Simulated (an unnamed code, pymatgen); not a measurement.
# Powder indexing, worked

The list is the powder pattern of one crystalline phase, taken with neutrons of λ = 1.622 Å (absorption by Dy left out). Its formula is YbLa0.6Dy0.4P2. Its calculated density is 6.66 g/cm³.

Calculated pattern (pymatgen): kinematic powder neutron diffraction, constant wavelength, bound coherent scattering lengths of natural elements, Lorentz factor 1/(sin² θ cos θ), nuclear scattering alone, no thermal factor. In this Laue class inequivalent planes fall at the same angle; a line is named by one strong member, which may differ between radiations. Listed are lines of intensity 1 or more between 0° and 90°.

| 2θ (°) | I |
| --- | --- |
| 28.160 | 21.8 |
| 28.417 | 7.4 |
| 32.705 | 100.0 |
| 46.760 | 53.0 |
| 47.093 | 51.0 |
| 55.481 | 6.5 |
| 55.628 | 13.4 |
| 55.922 | 7.1 |
| 58.229 | 36.8 |
| 58.800 | 11.5 |
| 68.539 | 28.5 |
| 75.420 | 8.4 |
| 75.796 | 4.6 |
| 76.172 | 5.0 |
| 77.785 | 49.6 |
| 78.282 | 46.7 |
| 86.838 | 22.3 |
| 87.081 | 43.4 |
| 87.811 | 19.9 |

**Task.** Index the lines, give the cell and say what the absences tell of the space group.

The lines index on hexagonal axes, where 1/d² = 4(h² + hk + k²)/(3a²) + l²/c². Least squares over the listed lines gives 4/(3a²) = 0.079807 and 1/c² = 0.002544 Å⁻².

| 2θ (°) | 1/d² obs | hkl | 1/d² calc |
| --- | --- | --- | --- |
| 28.160 | 0.08998 | 012 | 0.08998 |
| 28.417 | 0.09160 | 006 | 0.09160 |
| 32.705 | 0.12052 | 104 | 0.12052 |
| 46.760 | 0.23942 | 110 | 0.23942 |
| 47.093 | 0.24265 | 018 | 0.24265 |
| 55.481 | 0.32941 | 202 | 0.32941 |
| 55.628 | 0.33102 | 116 | 0.33102 |
| 55.922 | 0.33424 | 1 0 10 | 0.33424 |
| 58.229 | 0.35994 | 024 | 0.35994 |
| 58.800 | 0.36640 | 0 0 12 | 0.36639 |
| 68.539 | 0.48207 | 208 | 0.48207 |
| 75.420 | 0.56883 | 122 | 0.56883 |
| 75.796 | 0.57367 | 0 2 10 | 0.57367 |
| 76.172 | 0.57851 | 0 1 14 | 0.57850 |
| 77.785 | 0.59936 | 214 | 0.59936 |
| 78.282 | 0.60581 | 1 1 12 | 0.60581 |
| 86.838 | 0.71827 | 300 | 0.71827 |
| 87.081 | 0.72149 | 128 | 0.72149 |
| 87.811 | 0.73116 | 1 0 16 | 0.73117 |

Cell: a = 4.0874 Å, c = 19.8248 Å; volume 286.8 Å³.

A caution: the listed lines alone also index on a primitive cell 2 times smaller. The lines that need the cell above are too weak to be listed or lie outside the range, so it follows only from the chemistry or from better data.

In the true cell: All indices obey -h+k+l=3n, so the lattice is rhombohedrally centred (R). The space group sets no further condition on zones or rows. Absences alone leave R3, R-3, R32, R3m and R-3m; intensities must choose among them. The listed lines don't settle it: they also obey conditions that the true group lacks (for one, 0kl: l=2n), since the lines that break them are weak, overlapped or out of range. Groups such as R3c and R-3c, each with conditions of its own, can't be excluded from this list.

Z = ρV/(1.6605 M) = 6.66 × 286.8/(1.6605 × 383.33) = 3.00, so Z = 3.

The pattern was computed from this structure, YbLa0.6Dy0.4P2, R-3m (no. 166):

| site | atom | x | y | z | occupancy |
| --- | --- | --- | --- | --- | --- |
| 3b | Yb | 2/3 | 1/3 | 5/6 | 1 |
| 3a | La/Dy | 0 | 0 | 0 | 0.6/0.4 |
| 6c | P | 0 | 0 | 0.7559 | 1 |

The structure is made up (other elements in a known structure type) and was relaxed with DFT (PBEsol) in that symmetry; it need not be stable. For this simulation it was changed by hand, without relaxation: Dy replaces 0.4 of the La.

What the underlying runs cost (LaYbP2), all on 4 threads of AMD EPYC 9R14 (Zen 4), shared host:

| program | run | level | atoms | k-mesh | cutoff | wall time |
| --- | --- | --- | --- | --- | --- | --- |
| pymatgen | neutron powder pattern | – | – | – | – | 1.1 s |
| unnamed code | cell relaxation | PBEsol, spin-polarised | 4 | 7×7×7 | 420 eV | 23 s |

[A formula made up here can match a known compound.]
